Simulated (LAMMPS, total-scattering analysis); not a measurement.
# Volume, density and mixing energy of Mg₃₀Si₇₀ glass interpolated from three neighbouring compositions

I have three simulated Mg–Si glasses at 300 K and a fourth, Mg₃₀Si₇₀, whose run I want to check for sense. If its volume and energy follow from its neighbours, I can fill gaps in the series without a new quench for each composition, and a bad sample will show itself. The energy should also tell me how large the interaction between Mg and Si is.

## The law I use

Let $x$ be the atom fraction of Mg. If each kind of atom brings a fixed volume wherever it sits, the volume an atom is $V=(1-x)v_{\mathrm{Si}}+x\,v_{\mathrm{Mg}}$, a straight line in $x$.

For the energy I count neighbour pairs. With $z$ neighbours an atom, placed at random, and pair energies $\varepsilon$ that don't depend on composition,

$$U=\frac z2\left[x^2\varepsilon_{\mathrm{MgMg}}+(1-x)^2\varepsilon_{\mathrm{SiSi}}+2x(1-x)\varepsilon_{\mathrm{MgSi}}\right].$$

Writing $x^2=x-x(1-x)$, and likewise for $(1-x)^2$, leaves a straight line plus $\Omega x(1-x)$, where $\Omega=z\left[\varepsilon_{\mathrm{MgSi}}-\tfrac12(\varepsilon_{\mathrm{MgMg}}+\varepsilon_{\mathrm{SiSi}})\right]$. The fixed $z$ is the weakest assumption here: in the runs the mean number of neighbours rises from about 7 in Mg₁₀Si₉₀ to about 9 in Mg₄₀Si₆₀. The fitted $\Omega$ therefore also takes in the effect of that change, and isn't a pure pair interaction.

The curve is a parabola with second derivative $-2\Omega$, so three points fix it and I need neither pure glass. Its coefficient of $x^2$ is the second divided difference,

$$c_U=\frac{\dfrac{U_3-U_2}{x_3-x_2}-\dfrac{U_2-U_1}{x_2-x_1}}{x_3-x_1}=-\Omega,$$

and its height over the line through the outer members is $c_U(x-x_1)(x-x_3)$. I allow the volume a curvature $c_V$ of the same form, as an empirical correction.

| quantity | symbol | value | unit | origin |
| --- | --- | --- | --- | --- |
| atom fraction of Mg in Mg₁₀Si₉₀ | $x_1$ | 0.1 | – | from the composition of the cell |
| volume an atom of member 1 | $V_1$ | 20.10 | Å³ | computed [1] |
| mean potential energy an atom of member 1 | $U_1$ | −3.9594 | eV | computed [1] |
| atom fraction of Mg in Mg₂₀Si₈₀ | $x_2$ | 0.2 | – | from the composition of the cell |
| volume an atom of member 2 | $V_2$ | 20.38 | Å³ | computed [1] |
| mean potential energy an atom of member 2 | $U_2$ | −3.6949 | eV | computed [1] |
| atom fraction of Mg in Mg₄₀Si₆₀ | $x_3$ | 0.4 | – | from the composition of the cell |
| volume an atom of member 3 | $V_3$ | 20.98 | Å³ | computed [1] |
| mean potential energy an atom of member 3 | $U_3$ | −3.1891 | eV | computed [1] |
| atom fraction of Mg in the fourth member | $x$ | 0.3 | – | from the composition of the cell |
| mean atomic mass of the fourth member | $\bar M$ | 26.95 | u | tabulated atomic masses |

[1] Computed: LAMMPS, classical molecular dynamics, MEAM Al-Si-Mg-Cu-Fe potential (Jelinek and co-workers, 2012).

## Volume and density

The straight line through the outer members gives

$$V_{lin}=20.10+(20.98-20.10)\times\frac{0.2}{0.3}=20.69\ \text{Å}^3.$$

The middle member supplies the curvature:

$$c_V=\frac{(20.98-20.38)/0.2-(20.38-20.10)/0.1}{0.3}=\frac{3.0-2.8}{0.3}=0.667\ \text{Å}^3,$$

$$V_{par}=20.69+0.667\times0.2\times(-0.1)=20.68\ \text{Å}^3.$$

I don't believe this curvature, even in sign. Moving $V_2$ by 0.2 Å³, the one per cent by which single samples differ, changes $c_V$ by about 10 Å³.

Density is not additive in atom fractions, so I form it only now, from the mean mass. The factor 1.66054 turns u/Å³ into g/cm³:

$$\rho=\frac{26.95\times1.66054}{20.68}=2.164\ \text{g/cm}^3.$$

## Energy and interaction

The line through the outer members gives

$$U_{lin}=-3.9594+0.7703\times\frac{0.2}{0.3}=-3.4459\ \text{eV}.$$

For the curvature,

$$c_U=\frac{0.5058/0.2-0.2645/0.1}{0.3}=-0.387\ \text{eV},$$

so $\Omega=+0.387$ eV. The predicted height over the line is

$$\Delta U=1000\times(-0.387)\times0.2\times(-0.1)=7.74\ \text{meV/atom},$$

to be added to the line's $-3.4459$ eV an atom.

The interaction is less certain than its three figures suggest. Since $\Delta U=0.02\,\Omega$, an error of 3 meV in $U_2$ moves $\Omega$ by 0.15 eV. Rounding to whole atoms adds nothing to this, since each cell holds exactly its nominal composition. I keep $\Omega\approx0.4$ eV, uncertain by perhaps half its value.

| step | symbol | value | unit |
| --- | --- | --- | --- |
| volume by the straight line through the outer members | $V_{lin}$ | 20.69 | Å³ |
| curvature of the volume | $c_V$ | 0.667 | Å³ |
| volume by the parabola | $V_{par}$ | 20.68 | Å³ |
| density from it | $\rho$ | 2.164 | g/cm³ |
| energy by the straight line | $U_{lin}$ | −3.4459 | eV |
| curvature of the energy, equal to −Ω for an atom-fraction scale | $c_U$ | −0.387 | eV |
| energy of the fourth member over the straight line, predicted | $\Delta U$ | 7.74 | meV/atom |

## Against the run

The reference is a molecular-dynamics run of Mg₃₀Si₇₀ itself, with the same fitted classical potential as the other three. It therefore tests the interpolation, not the potential against a real glass.

| quantity | estimate | reference | unit | estimate less reference |
| --- | --- | --- | --- | --- |
| volume, straight line | 20.69 | 20.79 (a) | Å³ | −0.10 (−0.5 %) |
| volume, parabola | 20.68 | 20.79 (a) | Å³ | −0.11 (−0.5 %) |
| density | 2.164 | 2.152 (a) | g/cm³ | +0.012 (+0.6 %) |
| energy over the straight line | 7.74 | 8.00 (a) | meV/atom | −0.26 |

(a) Full calculation, as in [1].

The volume agrees: both estimates are about half a per cent low, inside the scatter between samples. The parabola does no better than the line, so I would use the line. The density is high by a similar fraction because it is the same volume inverted, not a second test.

The energy agrees too, more closely than single quenches entitle me to expect. The compositions 0.2 and 0.3 lie symmetrically between 0.1 and 0.4, so the parabola simply gives the fourth glass the height of Mg₂₀Si₈₀ over the outer line. What I have tested is that two separate samples stand equally high. That supports a positive $\Omega$, but not strongly: both heights are only a few times the scatter at most, and both are measured from the same outer members, whose errors they share.

Taken at face value, the sign means that mixing the outer members costs energy, which favours separation into Mg-poor and Mg-rich regions on cooling if the atoms can still move. I would not carry this $\Omega$ to the Mg-rich side. Magnesium and silicon form a stable compound, Mg₂Si, so unlike neighbours are favoured there, and one positive constant for the whole range would miss that. It describes the local bend of the energy curve between 10 and 40 per cent Mg, as this potential gives it.

Wall times in the study that this comes from, which may hold more runs than are used here (LAMMPS, 400 atoms), all on 1 thread of Arm Neoverse V1, shared host:

| run | formula | wall time |
| --- | --- | --- |
| dynamics of 21458 steps in all | MgSi9 | 40 s |
| dynamics of 21465 steps in all | MgSi4 | 43 s |
| dynamics of 21475 steps in all | Mg3Si7 | 46 s |
| dynamics of 21458 steps in all | Mg2Si3 | 50 s |
